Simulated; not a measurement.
# The 2H-WSSe bilayer (2H stacking) between two gates

How do the bands of the 2H-WSSe bilayer (2H stacking) follow a displacement field between two gates?

Method: plane-wave DFT, PBE-D3(BJ), built-in PAW.

### 1. Set-up

The cell holds 6 atoms: 2 Se, 2 W and 2 S. Its edges and angles: a = 3.250 Å, b = 3.250 Å, c = 51.560 Å, α = 90.0°, β = 90.0°, γ = 120.0°. Regions: layer 1: 2H-WSSe, 3 atoms (1 Se, 1 W and 1 S); layer 2: 2H-WSSe, 3 atoms (1 Se, 1 W and 1 S). Vacuum lies along c.

### 2. Relaxation

The starting cell is a guess, so the in-plane lattice and the atoms are relaxed first, with the slab cut off from its images along the normal.

Input file input.yaml:

```yaml
crystal:
  lattice:
    - [3.25, 0.0, 0.0]
    - [-1.625, 2.8145825623, 0.0]
    - [0.0, 0.0, 51.5596256159]
  atoms:
    - { symbol: Se, position: [0.3333333333, 0.6666666667, 0.400507175] }
    - { symbol: W, position: [0.0, 0.0, 0.4375656275] }
    - { symbol: S, position: [0.3333333333, 0.6666666667, 0.4704225936] }
    - { symbol: Se, position: [0.0, 0.0, 0.5295774064] }
    - { symbol: W, position: [0.3333333333, 0.6666666667, 0.5666358588] }
    - { symbol: S, position: [0.0, 0.0, 0.599492825] }
  periodic: [true, true, false]
kpoints:
  mp_grid: { grid: [12, 12, 1] }
hamiltonian:
  xc: pbe
  dispersion: d3bj
scf:
  occupations: { method: fermi_dirac, width: 0.05 }
  convergence: { dr2_threshold: 1.0e-09 }
relax:
  f_tol: 0.004
  max_steps: 90
  cell: {}
output:
  write_potential: true
  write_density: true
  volumetric_format: npy
```

The run is started by

```sh
> dft run input.yaml --threads 4 --pin off --max-ram 6144MiB --backend cpu --events-out ev --progress --plain --runs-dir out
```

Numbers of over 12 decimals in the logs are rounded to 6 here.

The log of the run:

```text
Warning: relax.cell: scf.convergence.dr2_threshold = 1e-9 eV is looser than the 1.46180155347e-10 eV advised for a relaxation that steers and ends on the stress (1e-10 eV for each atom of the cell: 6, times the square of relax.cell.stress_2d_tol = 0.05 N/m over 20.3 Å (the atoms' height at the walk's start and 5 Å past either face), 2.468e-2 GPa, over a crystal's default 0.05). What an SCF threshold leaves in a stress goes as its square root, and in the free energy as the threshold itself, and one threshold admits the most on a small cell: [figures from the program's tests cut] Set scf.convergence.dr2_threshold to 1.46180155347e-10 eV or tighter. [rest of the remark cut]
Engine: dft, aarch64-unknown-linux-gnu
Pseudopotentials: kind: paw
Pseudopotential: Se, paw, valence charge 16, recommended cutoff 420 eV (normal), Se.paw
Pseudopotential: W, paw, valence charge 14, recommended cutoff 420 eV (normal), W.paw
Pseudopotential: S, paw, valence charge 6, recommended cutoff 420 eV (normal), S.paw
Functional definition: PBE
  parameter kappa = 0.804
  parameter beta = 0.066725
  exchange = pbe_x(kappa = kappa, mu = beta*pi^2/3)
  correlation = pbe_c(beta = beta)
Crystal: 6 atoms, lattice volume = 471.636 Å³
Basis set: ecut = 420 eV, 9425 PW (Γ), exchange–correlation on 48×48×720 points (8 copies of the dense FFT grid, shifted against one another)
Bands: 44, of which v1, the nominal top of the filled ones, is band 36 counted from 1 (35 counted from 0)
Symmetry: 6 space group operations
Space group: P3m1 (ITA 156), of the structure as read, at distance tolerance 7.8e-5 Å
k-points: 19 of 144 (time reversal used)
Non-local potential: Se, projectors of the file, l = 0: 2, l = 1: 2, l = 2: 3, l = 3: 1
Non-local potential: W, projectors of the file, l = 0: 3, l = 1: 2, l = 2: 2, l = 3: 1
Non-local potential: S, projectors of the file, l = 0: 2, l = 1: 2, l = 2: 2
PAW form: soft (Blöchl's): semilocal exchange-correlation on the pseudo side does not see the compensation charge
PAW one-centre angular grid: Se, 590 points (default); XC on 64 Gauss nodes
PAW one-centre angular grid: W, 590 points (default); XC on 64 Gauss nodes
PAW one-centre angular grid: S, 110 points (default); XC on 64 Gauss nodes
Initial density: superposition of atomic densities (neutral atoms: chi_scale 0, normalization atom), corrected by the library's trained network
Initial wavefunctions: pseudopotential atomic-orbital guess
Functional: x = pbe(κ = 0.804, μ = 0.219515), c = pbe(β = 0.066725)
SCF iter   1: F=—  HF=-33517.205468 eV  |F-HF|=—  |Δ(HF+E_count)|=         —  Δρ=3.16e-3  dr2=2.25e-1  ethr=1.77e-3  ⟨swp⟩=14.3  Hψ=4898  notcnv=0
preconditioner: auto → Resta (q_TF=auto, 1.995 Å⁻¹)  ε∞=2.7  [insulator: Δε(μ)=0.790 eV  Ē_g=7.770 eV  σ=0.050 eV  W_gap=1.00  n_scr=32 (ndim 8)  ℏωp=10.3 eV  f_vac=0.729  D(μ)=0.00/eV (n_scr^D=0)  ε∞_Penn≈2.7  vacuum switching on, ρ_ref=4.4e-3 e/Å³]
SCF iter   2: F=—  HF=-33517.243098 eV  |F-HF|=—  |Δ(HF+E_count)|=   3.76e-2  Δρ=3.65e-3  dr2=6.99e-1  ethr=3.12e-4  ⟨swp⟩=4.1  Hψ=1658  notcnv=0  defer=44  recentre
SCF iter   3: F=—  HF=-33517.195402 eV  |F-HF|=—  |Δ(HF+E_count)|=   4.77e-2  Δρ=1.82e-3  dr2=2.94e-2  ethr=3.12e-4  ⟨swp⟩=3.5  Hψ=1492  notcnv=0  defer=38
SCF iter   4: F=—  HF=-33517.199383 eV  |F-HF|=—  |Δ(HF+E_count)|=   3.98e-3  Δρ=6.90e-4  dr2=9.62e-3  ethr=4.08e-5  ⟨swp⟩=3.1  Hψ=1525  notcnv=0  defer=29
SCF iter   5: F=—  HF=-33517.198885 eV  |F-HF|=—  |Δ(HF+E_count)|=   4.98e-4  Δρ=2.48e-4  dr2=1.38e-3  ethr=1.34e-5  ⟨swp⟩=2.7  Hψ=1140  notcnv=0  defer=29
SCF iter   6: F=—  HF=-33517.198866 eV  |F-HF|=—  |Δ(HF+E_count)|=   1.92e-5  Δρ=1.59e-4  dr2=1.82e-4  ethr=1.92e-6  ⟨swp⟩=2.9  Hψ=1234  notcnv=0  defer=29
SCF iter   7: F=—  HF=-33517.198882 eV  |F-HF|=—  |Δ(HF+E_count)|=   1.64e-5  Δρ=8.49e-5  dr2=1.01e-4  ethr=2.52e-7  ⟨swp⟩=2.9  Hψ=1648  notcnv=0  defer=29
SCF iter   8: F=—  HF=-33517.198879 eV  |F-HF|=—  |Δ(HF+E_count)|=   3.70e-6  Δρ=3.31e-5  dr2=9.74e-6  ethr=1.40e-7  ⟨swp⟩=2.6  Hψ=1124  notcnv=0  defer=29
SCF iter   9: F=—  HF=-33517.198857 eV  |F-HF|=—  |Δ(HF+E_count)|=   2.16e-5  Δρ=1.96e-5  dr2=6.45e-6  ethr=1.35e-8  ⟨swp⟩=3.5  Hψ=1620  notcnv=0  defer=29
SCF iter  10: F=—  HF=-33517.198730 eV  |F-HF|=—  |Δ(HF+E_count)|=   1.27e-4  Δρ=6.26e-6  dr2=8.66e-7  ethr=8.96e-9  ⟨swp⟩=2.6  Hψ=1222  notcnv=0  defer=29
SCF iter  11: F=—  HF=-33517.198730 eV  |F-HF|=—  |Δ(HF+E_count)|=   2.38e-8  Δρ=2.66e-6  dr2=4.06e-8  ethr=1.20e-9  ⟨swp⟩=3.0  Hψ=1278  notcnv=0  defer=29
SCF iter  12: F=—  HF=-33517.198730 eV  |F-HF|=—  |Δ(HF+E_count)|=   5.48e-8  Δρ=8.16e-7  dr2=5.99e-9  ethr=5.64e-11  ⟨swp⟩=3.4  Hψ=1854  notcnv=0  defer=29
SCF iter  13: F=—  HF=-33517.198730 eV  |F-HF|=—  |Δ(HF+E_count)|=   8.32e-9  Δρ=3.60e-7  dr2=3.85e-9  ethr=8.32e-12  ⟨swp⟩=3.1  Hψ=1796  notcnv=0  defer=29
SCF iter  14: F=-33517.198730 eV  HF=-33517.198730 eV  |F-HF|=1.11e-9  |Δ(HF+E_count)|=   1.86e-9  Δρ=1.15e-7  dr2=2.35e-10  ethr=1.39e-12  ⟨swp⟩=11.6  Hψ=7194  notcnv=0
SCF 1 converged in 14 iterations: F = -33517.198730 eV  dr2 = 2.35e-10
  Residual-converged pass: ⟨swp⟩=1.1  Hψ=913  notcnv=0  max |occ|·‖R‖ = 7.0e-9 eV (tolerance 1.0e-8 eV)  dr2=2.35e-10  dr2_onsite=1.15e-11  max |Δocc| = 6.8e-14
  greatest PAW one-centre occupation: 1.000 electrons in one spin orbital (limit 2), on the Se atom at site 3 (counted from 0), in its partial waves of l = 2
relax step   1: F+E_penalty+E_count = -33517.19872989 eV  Δ(F+E_penalty+E_count) = +0.000e0 eV  max|allowed force component| = 2.706e0 eV/Å  Δτ_max = 0.0000 Å  P = -13.350 N/m  Ω = 471.636 Å³  fix = [c, alpha, beta]  reactions: c +0.000 N/m  (14 SCF iters, accepted)
Crystal: 6 atoms, lattice volume = 464.995 Å³
Basis set: ecut = 420 eV, 9233 PW (Γ), exchange–correlation on 48×48×720 points (8 copies of the dense FFT grid, shifted against one another)
Initial density: handed on by an earlier stage of this run
Initial wavefunctions: those handed on with the density
iter 1 solved again at ethr=6.86e-4 eV; its pass at ethr=3.10e-3 eV (dr2=4.94e-1 eV) is discarded
SCF iter   1: F=—  HF=-33518.298364 eV  |F-HF|=—  |Δ(HF+E_count)|=         —  Δρ=7.49e-3  dr2=5.03e-1  ethr=6.86e-4  ⟨swp⟩=2.1  Hψ=5644  notcnv=0
preconditioner: auto → Resta (q_TF=auto, 1.999 Å⁻¹)  ε∞=2.5  [insulator: Δε(μ)=1.043 eV  Ē_g=8.451 eV  σ=0.050 eV  W_gap=1.00  n_scr=32 (ndim 8)  ℏωp=10.3 eV  f_vac=0.738  D(μ)=0.00/eV (n_scr^D=0)  ε∞_Penn≈2.5  vacuum switching on, ρ_ref=5.2e-3 e/Å³]
SCF iter   2: F=—  HF=-33518.254699 eV  |F-HF|=—  |Δ(HF+E_count)|=   4.37e-2  Δρ=4.65e-3  dr2=2.72e-1  ethr=6.86e-4  ⟨swp⟩=3.8  Hψ=1665  notcnv=0
[...]
SCF iter   6: F=—  HF=-33518.271431 eV  |F-HF|=—  |Δ(HF+E_count)|=   2.83e-4  Δρ=3.11e-4  dr2=1.26e-3  ethr=1.80e-6  ⟨swp⟩=3.2  Hψ=1775  notcnv=0  defer=20
SCF iter   7: F=—  HF=-33518.271254 eV  |F-HF|=—  |Δ(HF+E_count)|=   1.77e-4  Δρ=1.87e-4  dr2=5.90e-4  ethr=1.75e-6  ⟨swp⟩=3.1  Hψ=1229  notcnv=0  defer=20
SCF iter   8: F=—  HF=-33518.271171 eV  |F-HF|=—  |Δ(HF+E_count)|=   8.37e-5  Δρ=6.79e-5  dr2=2.98e-5  ethr=8.19e-7  ⟨swp⟩=2.9  Hψ=1274  notcnv=0  defer=20
SCF iter   9: F=—  HF=-33518.271100 eV  |F-HF|=—  |Δ(HF+E_count)|=   7.09e-5  Δρ=1.45e-5  dr2=2.13e-6  ethr=4.14e-8  ⟨swp⟩=3.8  Hψ=1874  notcnv=0  defer=20
SCF iter  10: F=—  HF=-33518.270971 eV  |F-HF|=—  |Δ(HF+E_count)|=   1.29e-4  Δρ=9.57e-6  dr2=1.30e-6  ethr=2.95e-9  ⟨swp⟩=3.6  Hψ=1671  notcnv=0  defer=28
SCF iter  11: F=—  HF=-33518.270970 eV  |F-HF|=—  |Δ(HF+E_count)|=   1.28e-7  Δρ=3.26e-6  dr2=9.73e-8  ethr=1.80e-9  ⟨swp⟩=2.7  Hψ=1218  notcnv=0  defer=28
SCF iter  12: F=—  HF=-33518.270971 eV  |F-HF|=—  |Δ(HF+E_count)|=   6.45e-8  Δρ=9.14e-7  dr2=1.01e-8  ethr=1.35e-10  ⟨swp⟩=3.5  Hψ=1630  notcnv=0  defer=30
SCF iter  13: F=—  HF=-33518.270971 eV  |F-HF|=—  |Δ(HF+E_count)|=   5.47e-9  Δρ=5.96e-7  dr2=5.64e-9  ethr=1.40e-11  ⟨swp⟩=3.3  Hψ=1502  notcnv=0  defer=30
SCF iter  14: F=-33518.270971 eV  HF=-33518.270971 eV  |F-HF|=1.24e-10  |Δ(HF+E_count)|=  5.75e-10  Δρ=2.48e-7  dr2=7.85e-10  ethr=1.39e-12  ⟨swp⟩=11.5  Hψ=7038  notcnv=0
SCF 3 converged in 14 iterations: F = -33518.270971 eV  dr2 = 7.85e-10
relax step   3: F+E_penalty+E_count = -33518.27097055 eV  Δ(F+E_penalty+E_count) = -5.832e-2 eV  max|allowed force component| = 7.104e-2 eV/Å  Δτ_max = 0.1942 Å  P = +0.040 N/m  Ω = 461.478 Å³  energy of the carried Pulay correction = +3.732e-4 eV  fix = [c, alpha, beta]  reactions: c +0.000 N/m  (14 SCF iters, accepted)
[...]
relax step   4: F+E_penalty+E_count = -33518.27053311 eV  Δ(F+E_penalty+E_count) = +4.374e-4 eV  max|allowed force component| = 4.020e-2 eV/Å  Δτ_max = 0.0758 Å  P = +0.024 N/m  Ω = 462.750 Å³  energy of the carried Pulay correction = +3.260e-4 eV  fix = [c, alpha, beta]  (14 SCF iters, rejected (line search))
[...]
relax step   5: F+E_penalty+E_count = -33518.27240513 eV  Δ(F+E_penalty+E_count) = -1.435e-3 eV  max|allowed force component| = 4.858e-3 eV/Å  Δτ_max = 0.0271 Å  P = +0.044 N/m  Ω = 462.293 Å³  energy of the carried Pulay correction = +3.429e-4 eV  fix = [c, alpha, beta]  reactions: c +0.000 N/m  (12 SCF iters, accepted)
[...]
relax step   6: F+E_penalty+E_count = -33518.27246290 eV  Δ(F+E_penalty+E_count) = -5.777e-5 eV  max|allowed force component| = 2.986e-3 eV/Å  Δτ_max = 0.0090 Å  P = -0.011 N/m  Ω = 462.469 Å³  energy of the carried Pulay correction = +3.364e-4 eV  fix = [c, alpha, beta]  reactions: c -0.000 N/m  (11 SCF iters, accepted)
Initial wavefunctions: pseudopotential atomic-orbital guess (no wavefunctions were taken with the density)
iter 1 solved again at ethr=1.74e-7 eV; its pass at ethr=3.10e-3 eV (dr2=1.25e-4 eV) is discarded
SCF iter   1: F=—  HF=-33518.272228 eV  |F-HF|=—  |Δ(HF+E_count)|=         —  Δρ=1.57e-5  dr2=1.63e-7  ethr=1.74e-7  ⟨swp⟩=7.1  Hψ=9670  notcnv=0
preconditioner: auto → Resta (q_TF=auto, 2.001 Å⁻¹)  ε∞=2.5  [insulator: Δε(μ)=1.009 eV  Ē_g=8.571 eV  σ=0.050 eV  W_gap=1.00  n_scr=32 (ndim 8)  ℏωp=10.4 eV  f_vac=0.744  D(μ)=0.00/eV (n_scr^D=0)  ε∞_Penn≈2.5  vacuum switching on, ρ_ref=5.3e-3 e/Å³]
SCF iter   2: F=—  HF=-33518.272076 eV  |F-HF|=—  |Δ(HF+E_count)|=   1.52e-4  Δρ=8.05e-6  dr2=4.49e-8  ethr=2.27e-10  ⟨swp⟩=4.6  Hψ=2382  notcnv=0
SCF iter   3: F=—  HF=-33518.272076 eV  |F-HF|=—  |Δ(HF+E_count)|=   3.04e-8  Δρ=1.72e-6  dr2=4.74e-8  ethr=6.23e-11  ⟨swp⟩=3.1  Hψ=1760  notcnv=0
SCF iter   4: F=—  HF=-33518.272076 eV  |F-HF|=—  |Δ(HF+E_count)|=   3.18e-9  Δρ=8.24e-7  dr2=1.03e-8  ethr=6.23e-11  ⟨swp⟩=3.1  Hψ=1270  notcnv=0
SCF iter   5: F=-33518.272076 eV  HF=-33518.272076 eV  |F-HF|=6.91e-10  |Δ(HF+E_count)|=  2.76e-10  Δρ=3.61e-7  dr2=6.75e-10  ethr=1.39e-12  ⟨swp⟩=16.5  Hψ=8083  notcnv=0
SCF 7 converged in 5 iterations: F = -33518.272076 eV  dr2 = 6.75e-10
relax step   7: F+E_penalty+E_count = -33518.27207598 eV  Δ(F+E_penalty+E_count) = +3.869e-4 eV  max|allowed force component| = 2.928e-3 eV/Å  Δτ_max = 0.0000 Å  P = -0.006 N/m  Ω = 462.469 Å³  fix = [c, alpha, beta]  reactions: c -0.000 N/m  stress off target by 6.11e-3 N/m on what of the cell is left free  SCF on the basis re-selected at this cell (its energy is not comparable with the rows above)  (5 SCF iters)
basis re-selected at this cell: Δ(F+E_penalty+E_count) = +3.869e-4 eV, ΔP = +0.005 N/m vs the last step (what re-selecting the basis moved, of the pressure what is left beyond the Pulay correction that the steps carried, after the strain that the cell walked since its last selection, with what the two solves' SCF thresholds leave and, on support functions, any second-order correction that the steps lacked; it is no m [...]
SCF converged after 5 iterations
Free energy (F): -33518.272076 eV
Harris-Foulkes:  -33518.272076 eV  (|F-HF|=6.91e-10)
Internal energy: -33518.272074 eV  (E = F + TS)
E sigma→0 (E₀):  -33518.272075 eV
Entropy (-TS):   -0.000002 eV (-0.000 meV/atom)
Fermi energy:    -4.513479 eV
--- Per-component energies (eV) ---
  E_band       = -2284.516253
  E_kinetic    = 1356.262425
  E_local      = -478204.583502  (includes V_loc(G=0)·N_el)
  E_nonlocal   = -1132.740684
  E_hartree    = 238185.701420
  E_xc         = -938.876848
  E_vxc        = -852.059170  (∫ρ·V_xc dr)
  E_paw        = -22148.535247  (= ΣΔE_a)
  E_vpaw       = 177.207223  (= ΣTr[D̂ρ^β])
  E_aug_tail   = -0.001324  (compensation charges beyond the density's cutoff)
  E_ewald      = 229366.824214
  E_disp       = -2.322528  (pairwise vdW)
  E_smearing   = -0.000002  (= −TS)
  E_closure    = 0.000000  (closes the sum)
  Σ components = -33518.272076   (vs F -33518.272076, Δ=0.00e0)
--- Forces (eV/Å), atoms counted from 1 ---
  atom   1  Se     0.00000000    -0.00000000     0.00256548
  atom   2  W      0.00000000     0.00000000    -0.00156302
  atom   3  S      0.00000000     0.00000000    -0.00260134
  atom   4  Se     0.00000000     0.00000000     0.00292786
  atom   5  W     -0.00000000    -0.00000000     0.00120641
  atom   6  S      0.00000000     0.00000000    -0.00253620
  max |Σ_I F_I| component: 8.14e-7 eV/Å
--- 2D stress c σ (N/m, compression-positive) ---
       -0.006115       0.000000       0.000000
        0.000000      -0.006115       0.000000
        0.000000       0.000000      -0.000000
  P = ½ c Tr σ = -0.0061 N/m
--- Band table (eV; the first three rows and the last of 19) ---
  k-point 0: bands = [... 32 lower, -6.2861, -6.2861, -5.6723, -4.9819, -2.7659, -2.7659, -2.5018, -2.5018, ... 4 higher]
  k-point 1: bands = [... 32 lower, -6.4417, -6.3671, -5.6727, -5.1110, -2.9278, -2.8202, -2.7260, -2.4740, ... 4 higher]
  k-point 2: bands = [... 32 lower, -6.7112, -6.5329, -5.9617, -5.4592, -3.4941, -2.9657, -2.9566, -2.5573, ... 4 higher]
  k-point 18: bands = [... 32 lower, -7.9715, -7.4424, -5.7348, -5.0858, -3.8981, -3.2473, -2.8236, -1.9404, ... 4 higher]
  the weakly bound empty levels are not read free of the cell's end (no_gap_told)
--- Relaxed structure (6 steps of the walk, 5 accepted, 1 SCFs on fresh bases) ---
  F+E_penalty+E_count = -33518.27207598 eV   max|allowed force component| = 2.928e-3 eV/Å   (the final SCF, on the basis selected at the relaxed cell)
  cell:  # Å, volume = 462.4692 Å³
    - [3.218261, 0.0, 0]
    - [-1.609130, 2.787095, 0]
    - [0, 0, 51.5596256159]
  atoms:
    - { symbol: Se, position: [0.333333, 0.666667, 0.407999] }
    - { symbol: W, position: [0, -2.775557561562891e-17, 0.441334] }
    - { symbol: S, position: [0.333333, 0.666667, 0.471235] }
    - { symbol: Se, position: [0, -2.775557561562891e-17, 0.529020] }
    - { symbol: W, position: [0.333333, 0.666667, 0.562340] }
    - { symbol: S, position: [0, -2.775557561562891e-17, 0.592274] }
```

Run time: 97 s. Hardware: 4 threads of Arm Neoverse V1, shared host; peak memory 1.1 GiB; 6.2 min of CPU time.

Relaxation path:

| step | energy less that of the first step (eV) | largest force component (eV/Å) | volume (Å³) |
| --- | --- | --- | --- |
| 1 | 0.0000 | 2.7061 | 471.64 |
| 2 | -1.0139 | 0.9361 | 464.99 |
| 3 | -1.0722 | 0.0710 | 461.48 |
| 4 | -1.0718 | 0.0402 | 462.75 |
| 5 | -1.0737 | 0.0049 | 462.29 |
| 6 | -1.0737 | 0.0030 | 462.47 |
| 7* | -1.0733 | 0.0029 | 462.47 |

Relaxation steps marked * repeat the geometry before them on a plane-wave basis chosen anew for their cell, so energy and pressure can jump there. Relaxation step 4 was tried and not accepted.

Forces are held to the 6 operations that the run works with; a distortion that breaks them can't arise in this run.

| cell as run | before | after | change |
| --- | --- | --- | --- |
| a (Å) | 3.250 | 3.218 | -1.0 % |
| b (Å) | 3.250 | 3.218 | -1.0 % |

The atoms that moved most (Å, along periodic axes as changes of fractional coordinates times the final cell, across vacuum about the mean position):

| atom | dx | dy | dz | length |
| --- | --- | --- | --- | --- |
| Se1 | 0.000 | 0.000 | 0.386 | 0.386 |
| S6 | 0.000 | 0.000 | -0.372 | 0.372 |
| W5 | 0.000 | 0.000 | -0.222 | 0.222 |
| W2 | 0.000 | 0.000 | 0.194 | 0.194 |
| S3 | 0.000 | 0.000 | 0.042 | 0.042 |
| Se4 | 0.000 | 0.000 | -0.029 | 0.029 |

The relaxed structure:

```xyz
6
Lattice="3.2183 0.0000 0.0000 -1.6091 2.7871 0.0000 0.0000 0.0000 51.5596" Properties=species:S:1:pos:R:3
Se    0.0000    1.8581   21.0363
W     0.0000    0.0000   22.7550
S     0.0000    1.8581   24.2967
Se    0.0000    0.0000   27.2761
W     0.0000    1.8581   28.9940
S     0.0000    0.0000   30.5374
```

The lattice constant a goes from 3.250 to 3.218 Å.

(Part 1 of 3 ends here.)

[Logs are printed without paths, hosts, clocks, repeated set-up lines and the standing remarks that a program may print on its own settings, such as how far it seeks lower states.]

[Hosts, paths, dates, database ids (printed as entryN), source tags and the programs' standing remarks are cut or masked in the printed files.]

[Maps of the electrostatic potential energy from the program leave out the sawtooth potential of an applied field or a dipole correction, so their vacuum need not be flat; planar profiles and work functions include it.]
